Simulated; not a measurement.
# Ca on W(110): change of the work function, part 3 of 5

How does Ca on the longbridge site change the work function of W(110) as the layer fills?

Plane-wave DFT, PBE, built-in PAW (the session's first sound run).

So far, work function, upper face (eV): step 2 (the clean slab) 4.84; step 3 (17 atoms, coverage 0.25 ML, cell 2x2) 2.05.

### Step 4. The covered slab, coverage 0.5 ML

System of this step: CaW8 (Ca/W(110)). The cell holds 18 atoms: 16 W and 2 Ca. Its edges and angles: a = 5.473 Å, b = 5.473 Å, c = 27.877 Å, α = 90.0°, β = 90.0°, γ = 70.5°. Vacuum lies along c.

Another coverage, to see how the dipoles act on each other as their distance changes.

input.yaml

```yaml
crystal:
  lattice:
    - [4.468914857, -3.16, 0.0]
    - [4.468914857, 3.16, 0.0]
    - [0.0, 0.0, 27.8768541214]
  atoms:
    - { symbol: W, position: [0.0, 0.0, 0.3228484807] }
    - { symbol: W, position: [0.25, 0.25, 0.403003057] }
    - { symbol: W, position: [0.0, 0.0, 0.4845163889] }
    - { symbol: W, position: [0.25, 0.25, 0.5631539883] }
    - { symbol: W, position: [0.0, 0.5, 0.3228484807] }
    - { symbol: W, position: [0.25, 0.75, 0.403003057] }
    - { symbol: W, position: [0.0, 0.5, 0.4845163889] }
    - { symbol: W, position: [0.25, 0.75, 0.5631539883] }
    - { symbol: W, position: [0.5, 0.0, 0.3228484807] }
    - { symbol: W, position: [0.75, 0.25, 0.403003057] }
    - { symbol: W, position: [0.5, 0.0, 0.4845163889] }
    - { symbol: W, position: [0.75, 0.25, 0.5631539883] }
    - { symbol: W, position: [0.5, 0.5, 0.3228484807] }
    - { symbol: W, position: [0.75, 0.75, 0.403003057] }
    - { symbol: W, position: [0.5, 0.5, 0.4845163889] }
    - { symbol: W, position: [0.75, 0.75, 0.5631539883] }
    - { symbol: Ca, position: [0.0, 0.0, 0.6771515193] }
    - { symbol: Ca, position: [0.5, 0.5, 0.6771515193] }
kpoints:
  mp_grid: { grid: [6, 6, 1] }
hamiltonian:
  xc: pbe
scf:
  occupations: { method: fermi_dirac, width: 0.1 }
  convergence: { dr2_threshold: 1.0e-08 }
efield:
  axis: 3
  dipole_correction: true
  ramp_position: 0.97
  ramp_width: 0.06
relax:
  f_tol: 0.02
  max_steps: 60
  constraints: [{ sites: [0, 1, 4, 5, 8, 9, 12, 13] }]
output:
  bader: true
  dos: { projected: true, e_range: [-8, 4] }
  write_potential: true
  write_density: true
  volumetric_format: npy
```

Started as:

```
> dft run input.yaml --threads 4 --pin off --max-ram 6144MiB --backend cpu --events-out ev --progress --plain --runs-dir out
```

Numbers of over 12 decimals in the logs are rounded to 6 here.

Log:

```text
[...]
Crystal: 18 atoms, lattice volume = 787.341 Å³
Basis set: ecut = 420 eV, 15365 PW (Γ), exchange–correlation on 80×80×384 points (8 copies of the dense FFT grid, shifted against one another)
Bands: 147, of which v1, the nominal top of the filled ones, is band 122 counted from 1 (121 counted from 0)
Symmetry: 8 space group operations
[...]
k-points: 13 of 36
[...]
SCF iter   1: F=—  HF=-169780.638576 eV  |F-HF|=—  |Δ(HF+E_count)|=         —  Δρ=9.93e-3  dr2=1.94e1  ethr=1.77e-3  p=0.431 e·Å  D=9.90e-2 V/Å  ΔV_dip=-2.76 eV  dr2_dipole=1.38e1  V_vac-E_F(+/−)=2.48/5.24 eV  ⟨swp⟩=15.8  Hψ=12425  notcnv=0
[...]
SCF iter  11: F=-169780.095434 eV  HF=-169780.095434 eV  |F-HF|=3.78e-10  |Δ(HF+E_count)|=   8.88e-9  Δρ=4.79e-7  dr2=3.99e-9  ethr=4.10e-12  p=0.248 e·Å  D=5.69e-2 V/Å  ΔV_dip=-1.59 eV  dr2_dipole=7.70e-10  V_vac-E_F(+/−)=3.29/4.88 eV  ⟨swp⟩=13.3  Hψ=14549  notcnv=0
SCF 1 converged in 11 iterations: F = -169780.095434 eV  dr2 = 3.99e-9
[...]
relax step   1: F+E_penalty+E_count = -169780.09543372 eV  Δ(F+E_penalty+E_count) = +0.000e0 eV  max|allowed force component| = 8.822e-1 eV/Å  Δτ_max = 0.0000 Å  (11 SCF iters, accepted)
[...]
SCF iter  11: F=-169780.470519 eV  HF=-169780.470519 eV  |F-HF|=8.61e-9  |Δ(HF+E_count)|=   4.55e-8  Δρ=5.29e-7  dr2=4.76e-9  ethr=4.10e-12  p=0.244 e·Å  D=5.60e-2 V/Å  ΔV_dip=-1.56 eV  dr2_dipole=1.15e-11  V_vac-E_F(+/−)=3.31/4.87 eV  ⟨swp⟩=12.2  Hψ=14724  notcnv=0
SCF 2 converged in 11 iterations: F = -169780.470519 eV  dr2 = 4.76e-9
relax step   2: F+E_penalty+E_count = -169780.47051905 eV  Δ(F+E_penalty+E_count) = -3.751e-1 eV  max|allowed force component| = 6.786e-1 eV/Å  Δτ_max = 0.1948 Å  (11 SCF iters, accepted)
[...]
SCF iter  12: F=-169780.693679 eV  HF=-169780.693679 eV  |F-HF|=5.56e-9  |Δ(HF+E_count)|=   3.29e-9  Δρ=3.08e-7  dr2=1.31e-9  ethr=4.10e-12  p=0.260 e·Å  D=5.98e-2 V/Å  ΔV_dip=-1.67 eV  dr2_dipole=1.86e-10  V_vac-E_F(+/−)=3.21/4.88 eV  ⟨swp⟩=11.5  Hψ=13345  notcnv=0
SCF 3 converged in 12 iterations: F = -169780.693679 eV  dr2 = 1.31e-9
relax step   3: F+E_penalty+E_count = -169780.69367892 eV  Δ(F+E_penalty+E_count) = -2.232e-1 eV  max|allowed force component| = 2.984e-1 eV/Å  Δτ_max = 0.1935 Å  (12 SCF iters, accepted)
[...]
relax step   4: F+E_penalty+E_count = -169780.74876071 eV  Δ(F+E_penalty+E_count) = -5.508e-2 eV  max|allowed force component| = 1.306e-1 eV/Å  Δτ_max = 0.1950 Å  (11 SCF iters, accepted)
SCF iter   1: F=—  HF=-169780.759868 eV  |F-HF|=—  |Δ(HF+E_count)|=         —  Δρ=1.14e-3  dr2=1.20e-1  ethr=1.62e-4  p=0.284 e·Å  D=6.53e-2 V/Å  ΔV_dip=-1.82 eV  dr2_dipole=1.37e-2  V_vac-E_F(+/−)=3.05/4.88 eV  ⟨swp⟩=4.2  Hψ=3592  notcnv=0
[...]
SCF iter   9: F=-169780.755122 eV  HF=-169780.755122 eV  |F-HF|=4.63e-9  |Δ(HF+E_count)|=   8.09e-9  Δρ=4.86e-7  dr2=9.41e-9  ethr=4.10e-12  p=0.278 e·Å  D=6.39e-2 V/Å  ΔV_dip=-1.78 eV  dr2_dipole=2.35e-9  V_vac-E_F(+/−)=3.10/4.88 eV  ⟨swp⟩=10.1  Hψ=15565  notcnv=0
SCF 5 converged in 9 iterations: F = -169780.755122 eV  dr2 = 9.41e-9
relax step   5: F+E_penalty+E_count = -169780.75512234 eV  Δ(F+E_penalty+E_count) = -6.362e-3 eV  max|allowed force component| = 5.663e-3 eV/Å  Δτ_max = 0.0342 Å  (9 SCF iters, accepted)
[...]
SCF converged after 9 iterations
Free energy (F): -169780.755122 eV
[...]
Internal energy: -169780.281616 eV  (E = F + TS)
E sigma→0 (E₀):  -169780.518369 eV
Entropy (-TS):   -0.473507 eV (-26.306 meV/atom)
Fermi energy:    5.565569 eV
Dipole field:    D = 0.063835 V/Å  (p = 0.277754 e·Å, saw-weighted, corrected)
Work function:   Φ+ = 3.1039 eV   Φ− = 4.8835 eV
[...]
--- Forces (eV/Å), atoms counted from 1 ---
  atom   1  W      0.00000000     0.00000000     0.43229887
  atom   2  W      0.00000000    -0.00000000    -0.26474245
  atom   3  W      0.00000000    -0.00000000    -0.00566343
  atom   4  W     -0.00000000    -0.00000000    -0.00062917
  atom   5  W     -0.00000000     0.00000000     0.31396326
  atom   6  W      0.00000000    -0.00000000    -0.48518761
  atom   7  W      0.00000000     0.00000000     0.00183925
  atom   8  W      0.00000000     0.00000000     0.00309093
  atom   9  W     -0.00000000     0.00000000     0.31396326
  atom  10  W      0.00000000    -0.00000000    -0.48518761
  atom  11  W      0.00000000     0.00000000     0.00183925
  atom  12  W      0.00000000     0.00000000     0.00309093
  atom  13  W     -0.00000000     0.00000000     0.43229887
  atom  14  W      0.00000000    -0.00000000    -0.26474245
  atom  15  W      0.00000000    -0.00000000    -0.00566343
  atom  16  W     -0.00000000    -0.00000000    -0.00062917
  atom  17  Ca     0.00000000     0.00000000     0.00505132
  atom  18  Ca     0.00000000     0.00000000     0.00505132
  max |Σ_I F_I| component: 4.20e-5 eV/Å
--- Band table (eV; the first three rows and the last of 13) ---
  k-point 0: bands = [... 118 lower, 5.8457, 5.8482, 6.0468, 6.1932, 6.4120, 6.4791, 6.6442, 6.6620, ... 21 higher]
  k-point 1: bands = [... 118 lower, 5.5893, 5.7198, 5.7844, 5.8566, 6.1027, 6.1077, 6.5932, 6.7433, ... 21 higher]
  k-point 2: bands = [... 118 lower, 5.0309, 5.1888, 5.4500, 5.5536, 5.7166, 5.7438, 6.1118, 6.1797, ... 21 higher]
  k-point 12: bands = [... 118 lower, 4.8499, 4.8594, 5.0614, 5.1051, 5.1147, 5.1397, 5.5179, 5.5214, ... 21 higher]
--- Relaxed structure (5 steps of the walk, 5 accepted, 0 SCFs on fresh bases) ---
  F+E_penalty+E_count = -169780.75512234 eV   max|allowed force component| = 5.663e-3 eV/Å
  atoms:
    - { symbol: W, position: [0.0, 0.0, 0.3228484807] }
    - { symbol: W, position: [0.25, 0.25, 0.403003057] }
    - { symbol: W, position: [0, 0, 0.484304] }
    - { symbol: W, position: [0.25, 0.25, 0.565230] }
    - { symbol: W, position: [2.7755575615628914e-17, 0.5, 0.3228484807] }
    - { symbol: W, position: [0.25, 0.75, 0.403003057] }
    - { symbol: W, position: [2.7755575615628914e-17, 0.5, 0.484144] }
    - { symbol: W, position: [0.25, 0.75, 0.562799] }
    - { symbol: W, position: [0.5, 2.7755575615628914e-17, 0.3228484807] }
    - { symbol: W, position: [0.75, 0.25, 0.403003057] }
    - { symbol: W, position: [0.5, 2.7755575615628914e-17, 0.484144] }
    - { symbol: W, position: [0.75, 0.25, 0.562799] }
    - { symbol: W, position: [0.5, 0.5, 0.3228484807] }
    - { symbol: W, position: [0.75, 0.75, 0.403003057] }
    - { symbol: W, position: [0.5, 0.5, 0.484304] }
    - { symbol: W, position: [0.75, 0.75, 0.565230] }
    - { symbol: Ca, position: [4.82340822696775e-18, -4.82340822696775e-18, 0.657452] }
    - { symbol: Ca, position: [0.5, 0.5, 0.657452] }
--- Bader charges: 18 sites ---
  site symbol  charge [e]  shift [e]
     0      W     -0.0541     0.0000
     1      W      0.0488     0.0000
     2      W      0.0412     0.0000
     3      W     -0.2986     0.0000
     4      W     -0.0586     0.0000
     5      W      0.0500     0.0000
     6      W      0.0407     0.0000
     7      W     -0.5038     0.0000
     8      W     -0.0586     0.0000
     9      W      0.0500     0.0000
    10      W      0.0406     0.0000
    11      W     -0.5039     0.0000
    12      W     -0.0541     0.0000
    13      W      0.0488     0.0000
    14      W      0.0413     0.0000
    15      W     -0.2986     0.0000
    16     Ca      0.7344     0.0000
    17     Ca      0.7344     0.0000
  estimated error of the sums over rays = 7.7e-4 e
```

Elapsed: 11 min, on 4 threads of Arm Neoverse N1, shared host; peak memory 3.1 GiB.

Relaxation path:

```tsv
step	energy less that of the first step (eV)	largest force component (eV/Å)
1	0.0000	0.8822
2	-0.3751	0.6786
3	-0.5982	0.2984
4	-0.6533	0.1306
5	-0.6597	0.0057
```

Forces are held to the 8 operations that the run works with; a distortion that breaks them can't arise in this run.

The atoms that moved most (Å):

```tsv
atom	dx	dy	dz	length
Ca18	0.000	0.000	-0.549	0.549
Ca17	0.000	0.000	-0.549	0.549
W4	0.000	0.000	0.058	0.058
W16	0.000	0.000	0.058	0.058
W11	0.000	0.000	-0.010	0.010
W7	0.000	0.000	-0.010	0.010
W8	0.000	0.000	-0.010	0.010
W12	0.000	0.000	-0.010	0.010
```

Numbers from this step:

```yaml
energy_at_zero_smearing: -169780.5184 eV
work_function_upper_face: 3.104 eV
work_function_lower_face: 4.883 eV
dipole_along_the_normal: 0.2778 e·Å
step_between_the_vacuum_levels: -1.780 eV
```

Running mean over 2.234 Å of the planar mean; the ramp of the sawtooth is left out. The electron's electrostatic potential energy less the Fermi level by z:

```tsv
z (Å)	electron's electrostatic potential energy less the Fermi level (eV)
3.5	4.88
4.0	4.88
4.5	4.88
5.0	4.87
5.5	4.84
6.0	4.74
6.5	4.40
7.0	3.27
7.5	-0.146
8.0	-5.76
8.5	-10.5
9.0	-12.2
9.5	-12.5
10.0	-12.6
10.5	-12.6
11.0	-12.7
11.5	-12.6
12.0	-12.5
12.5	-12.4
13.0	-12.5
13.5	-12.6
14.0	-12.6
14.5	-12.6
15.0	-12.5
15.5	-12.3
16.0	-11.6
16.5	-8.93
17.0	-5.35
17.5	-3.66
18.0	-3.89
18.5	-4.18
19.0	-3.45
19.5	-1.29
20.0	0.916
20.5	2.09
21.0	2.64
21.5	2.90
22.0	3.02
22.5	3.07
23.0	3.09
23.5	3.10
24.0	3.10
24.5	3.10
```

The density of states has structure finer than the step of the table below, so its rows give means over 0.25 eV, whole bins alone (the curve runs from -8 to 1.65 eV). Peaks (eV: height): -3.130: 35.4, -3.070: 37.2, -2.920: 31.5, -2.770: 38.1, -2.230: 28.4, -1.680: 28.1, 1.590: 26.6.

The density of states by energy, zero at the Fermi level; means over each step:

energy (eV), density of states (states/eV a cell) and a bar:
```
    -7.75        0.9 
    -7.50        1.7 #
    -7.25        2.0 #
    -7.00        2.3 #
    -6.75        2.2 #
    -6.50        1.6 #
    -6.25        4.2 ####
    -6.00        4.9 ####
    -5.75       10.2 ###########
    -5.50        8.5 #########
    -5.25       10.7 ###########
    -5.00       12.0 #############
    -4.75       12.5 #############
    -4.50       20.5 ######################
    -4.25       13.1 ##############
    -4.00       11.8 ############
    -3.75        9.2 #########
    -3.50        8.1 ########
    -3.25       19.2 #####################
    -3.00       24.3 ##########################
    -2.75       27.5 ##############################
    -2.50       19.7 #####################
    -2.25       22.4 ########################
    -2.00       21.2 #######################
    -1.75       22.8 #########################
    -1.50       21.5 #######################
    -1.25       16.6 ##################
    -1.00       14.2 ###############
    -0.75       12.3 #############
    -0.50       14.1 ###############
    -0.25       14.5 ###############
     0.00       14.6 ###############
     0.25       14.1 ###############
     0.50       16.1 #################
     0.75       16.9 ##################
     1.00       18.3 ####################
     1.25       21.4 #######################
     1.50       21.5 #######################
```

Projected DOS per atom over height of the atomic layer and energy from the Fermi level. Layers: W4 W4 W4 W4 Ca2 from below.

Ten even steps from '0' (0.00 states/eV) to '9' (1.73 states/eV), each cell a mean:
```
66650
65551
53352
52242
42262
62251
73371
95681
86682
76681
79982
36530
33330
45540
46640
25520
24420
12210
01000
00000
00000
00000
```
Columns: height of the atomic layer (Å) from 9 to 18.3 (not evenly spaced); rows upwards: energy from the Fermi level (eV) from -7.96 to 1.65.

The relaxation took 5 steps and lowered the energy by 0.66 eV; the largest force on the free atoms ends at 0.0057 eV/Å.

The covered face has 3.10 eV, -1.74 eV against the clean one; the bare back face has moved by -0.02 eV, a measure of how thin the slab is.

### Step 5. Work function against coverage

This step: plane-wave DFT, PBE, built-in PAW; work function against coverage.

The runs are now put side by side.

This step gave:

```yaml
work_function_of_the_clean_face: 4.845 eV
largest_change_of_the_work_function: -2.797 eV
```

The work function of the covered face by coverage:

```tsv
coverage (adsorbates/nm²)	work function of the covered face (eV)
0.00	4.84
3.54	2.05
7.08	3.10
```

The dipole per adsorbate comes from the change of the cell's dipole. Coverage, by row:

```tsv
coverage (1/nm²)	coverage (ML)	work function (eV)	change (eV)	dipole per adsorbate, positive end outwards (debye)	mean height of the added atoms over the highest substrate atom (Å)
3.541	0.25	2.048	-2.797	2.095	2.505
7.081	0.5	3.104	-1.741	0.647	2.571
```

### Step 6. The 0.25 ML cell at another level of theory, cutoff 420 eV, functional RPBE

This step: plane-wave DFT, RPBE, built-in PAW.

System of this step: CaW16 (Ca/W(110)). The cell holds 17 atoms: 16 W and 1 Ca. Its edges and angles: a = 5.473 Å, b = 5.473 Å, c = 27.877 Å, α = 90.0°, β = 90.0°, γ = 70.5°. Vacuum lies along c.

The geometry is kept and the functional is RPBE.

input.yaml

```yaml
crystal:
  lattice:
    - [4.468914857, -3.16, 0.0]
    - [4.468914857, 3.16, 0.0]
    - [0.0, 0.0, 27.8768541214]
  atoms:
    - { symbol: W, position: [0.0, 0.0, 0.3228484807] }
    - { symbol: W, position: [0.25, 0.25, 0.403003057] }
    - { symbol: W, position: [0.0, 0.0, 0.4842820984] }
    - { symbol: W, position: [0.2466273767, 0.2466273767, 0.564720517] }
    - { symbol: W, position: [0.0, 0.5, 0.3228484807] }
    - { symbol: W, position: [0.25, 0.75, 0.403003057] }
    - { symbol: W, position: [0.0, 0.5, 0.48421425] }
    - { symbol: W, position: [0.2548637929, 0.7451362071, 0.5628129072] }
    - { symbol: W, position: [0.5, 0.0, 0.3228484807] }
    - { symbol: W, position: [0.75, 0.25, 0.403003057] }
    - { symbol: W, position: [0.5, 0.0, 0.48421425] }
    - { symbol: W, position: [0.7451362071, 0.2548637929, 0.5628129072] }
    - { symbol: W, position: [0.5, 0.5, 0.3228484807] }
    - { symbol: W, position: [0.75, 0.75, 0.403003057] }
    - { symbol: W, position: [0.5, 0.5, 0.484077999] }
    - { symbol: W, position: [0.7533726233, 0.7533726233, 0.564720517] }
    - { symbol: Ca, position: [0.0, 0.0, 0.6545774277] }
kpoints:
  mp_grid: { grid: [6, 6, 1] }
hamiltonian:
  xc: rpbe
scf:
  occupations: { method: fermi_dirac, width: 0.1 }
  convergence: { dr2_threshold: 1.0e-08 }
efield:
  axis: 3
  dipole_correction: true
  ramp_position: 0.97
  ramp_width: 0.06
output:
  write_potential: true
  write_density: true
  volumetric_format: npy
```

Log:

```text
[...]
Crystal: 17 atoms, lattice volume = 787.341 Å³
Basis set: ecut = 420 eV, 15365 PW (Γ)
Bands: 141, of which v1, the nominal top of the filled ones, is band 117 counted from 1 (116 counted from 0)
Symmetry: 4 space group operations
[...]
k-points: 13 of 36
[...]
SCF iter   1: F=—  HF=-168172.580156 eV  |F-HF|=—  |Δ(HF+E_count)|=         —  Δρ=9.18e-3  dr2=1.21e1  ethr=1.77e-3  p=0.526 e·Å  D=1.21e-1 V/Å  ΔV_dip=-3.37 eV  dr2_dipole=3.82e0  V_vac-E_F(+/−)=1.73/5.11 eV  ⟨swp⟩=11.4  Hψ=10304  notcnv=0
[...]
SCF iter  11: F=-168172.225896 eV  HF=-168172.225896 eV  |F-HF|=1.46e-10  |Δ(HF+E_count)|=   2.97e-9  Δρ=3.96e-7  dr2=3.64e-9  ethr=4.27e-12  p=0.440 e·Å  D=1.01e-1 V/Å  ΔV_dip=-2.82 eV  dr2_dipole=6.79e-10  V_vac-E_F(+/−)=1.95/4.76 eV  ⟨swp⟩=8.7  Hψ=6546  notcnv=0
SCF 1 converged in 11 iterations: F = -168172.225896 eV  dr2 = 3.64e-9
[...]
SCF converged after 11 iterations
Free energy (F): -168172.225896 eV
[...]
Internal energy: -168171.813725 eV  (E = F + TS)
E sigma→0 (E₀):  -168172.019810 eV
Entropy (-TS):   -0.412171 eV (-24.245 meV/atom)
Fermi energy:    5.558741 eV
Dipole field:    D = 0.101066 V/Å  (p = 0.439749 e·Å, saw-weighted, corrected)
Work function:   Φ+ = 1.9473 eV   Φ− = 4.7647 eV
[...]
--- Band table (eV; the first three rows and the last of 13) ---
  k-point 0: bands = [... 113 lower, 5.9237, 5.9658, 6.1039, 6.1492, 6.2570, 6.4417, 6.5618, 6.5966, ... 20 higher]
  k-point 1: bands = [... 113 lower, 5.4712, 5.7081, 5.7878, 5.8614, 6.0096, 6.4132, 6.5224, 6.6587, ... 20 higher]
  k-point 2: bands = [... 113 lower, 4.9530, 5.0922, 5.2982, 5.5147, 5.7225, 5.8752, 6.0987, 6.2285, ... 20 higher]
  k-point 12: bands = [... 113 lower, 4.8118, 4.8189, 4.8667, 5.0341, 5.0610, 5.1507, 5.1902, 5.6096, ... 20 higher]
```

Elapsed: 2.5 min, on 4 threads; peak memory 3 GiB.

Numbers from this step:

* energy at zero smearing: -168172.0198 eV
* work function, upper face: 1.947 eV
* work function, lower face: 4.765 eV
* dipole along the normal: 0.4397 e·Å
* step between the vacuum levels: -2.817 eV

The work function comes to 1.95 eV, -0.10 eV from the first level.

### Step 7. The 0.25 ML cell at another level of theory, cutoff 500 eV, functional r2SCAN

This step: plane-wave DFT, r2SCAN, built-in PAW.

The geometry is kept and the functional is r2SCAN; other changes against the main runs: cutoff 420 → 500.

Changes to input.yaml since step 6:

```diff
@@ -26,3 +26,3 @@
 hamiltonian:
-  xc: rpbe
+  xc: r2scan
 scf:
```

Log:

```text
[...]
Crystal: 17 atoms, lattice volume = 787.341 Å³
Basis set: ecut = 500 eV, 19927 PW (Γ), exchange–correlation on 160×160×864 points (64 copies of the dense FFT grid, shifted against one another)
Bands: 141, of which v1, the nominal top of the filled ones, is band 117 counted from 1 (116 counted from 0)
Symmetry: 4 space group operations
[...]
k-points: 13 of 36
[...]
SCF iter   1: F=—  HF=-168167.189277 eV  |F-HF|=—  |Δ(HF+E_count)|=         —  Δρ=9.70e-3  dr2=1.07e1  dr2_τ=8.47e-1  ethr=1.77e-3  p=0.526 e·Å  D=1.21e-1 V/Å  ΔV_dip=-3.37 eV  dr2_dipole=1.51e0  V_vac-E_F(+/−)=1.94/5.32 eV  ⟨swp⟩=10.8  Hψ=10121  notcnv=0
[...]
SCF iter  12: F=-168167.126788 eV  HF=-168167.126788 eV  |F-HF|=4.95e-9  |Δ(HF+E_count)|=   2.49e-8  Δρ=6.06e-7  dr2=8.59e-9  dr2_τ=1.12e-9  ethr=4.27e-12  p=0.471 e·Å  D=1.08e-1 V/Å  ΔV_dip=-3.02 eV  dr2_dipole=1.11e-9  V_vac-E_F(+/−)=1.97/4.98 eV  ⟨swp⟩=12.8  Hψ=6522  notcnv=0
SCF 1 converged in 12 iterations: F = -168167.126788 eV  dr2 = 8.59e-9
[...]
SCF converged after 12 iterations
Free energy (F): -168167.126788 eV
[...]
Internal energy: -168166.742471 eV  (E = F + TS)
E sigma→0 (E₀):  -168166.934629 eV
Entropy (-TS):   -0.384317 eV (-22.607 meV/atom)
Fermi energy:    5.410489 eV
Dipole field:    D = 0.108319 V/Å  (p = 0.471307 e·Å, saw-weighted, corrected)
Work function:   Φ+ = 1.9651 eV   Φ− = 4.9847 eV
[...]
--- Band table (eV; the first three rows and the last of 13) ---
  k-point 0: bands = [... 113 lower, 5.7828, 5.8751, 5.9448, 5.9477, 6.0809, 6.3130, 6.4769, 6.5076, ... 20 higher]
  k-point 1: bands = [... 113 lower, 5.3353, 5.5187, 5.5703, 5.7068, 5.8304, 6.3335, 6.4501, 6.5846, ... 20 higher]
  k-point 2: bands = [... 113 lower, 4.7678, 4.9365, 5.1028, 5.3810, 5.5649, 5.7674, 5.9911, 6.1546, ... 20 higher]
  k-point 12: bands = [... 113 lower, 4.6057, 4.6158, 4.6717, 4.8296, 4.8578, 4.9829, 5.0227, 5.4600, ... 20 higher]
```

It took 4.9 min on 4 threads; peak memory 4.7 GiB.

This step gave:

| Item | Value |
| --- | --- |
| energy at zero smearing | -168166.9346 eV |
| work function, upper face | 1.965 eV |
| work function, lower face | 4.985 eV |
| dipole along the normal | 0.4713 e·Å |
| step between the vacuum levels | -3.020 eV |

The work function comes to 1.97 eV, -0.08 eV from the first level.

[end of part 3 of 5]

[Logs are printed without paths, hosts, clocks, repeated set-up lines and the standing remarks that a program may print on its own settings, such as how far it seeks lower states.]

[Hosts, paths, dates, database ids (printed as entryN), source tags and the programs' standing remarks are cut or masked in the printed files.]

[Maps of the electrostatic potential energy from the program leave out the sawtooth potential of an applied field or a dipole correction, so their vacuum need not be flat; planar profiles and work functions include it.]

[The density of states shown here was stored with 400 of the rows of the run's finer table, so its peaks can read low, often by over a quarter, or be missed, and its means over a window can be off by a tenth or more.]
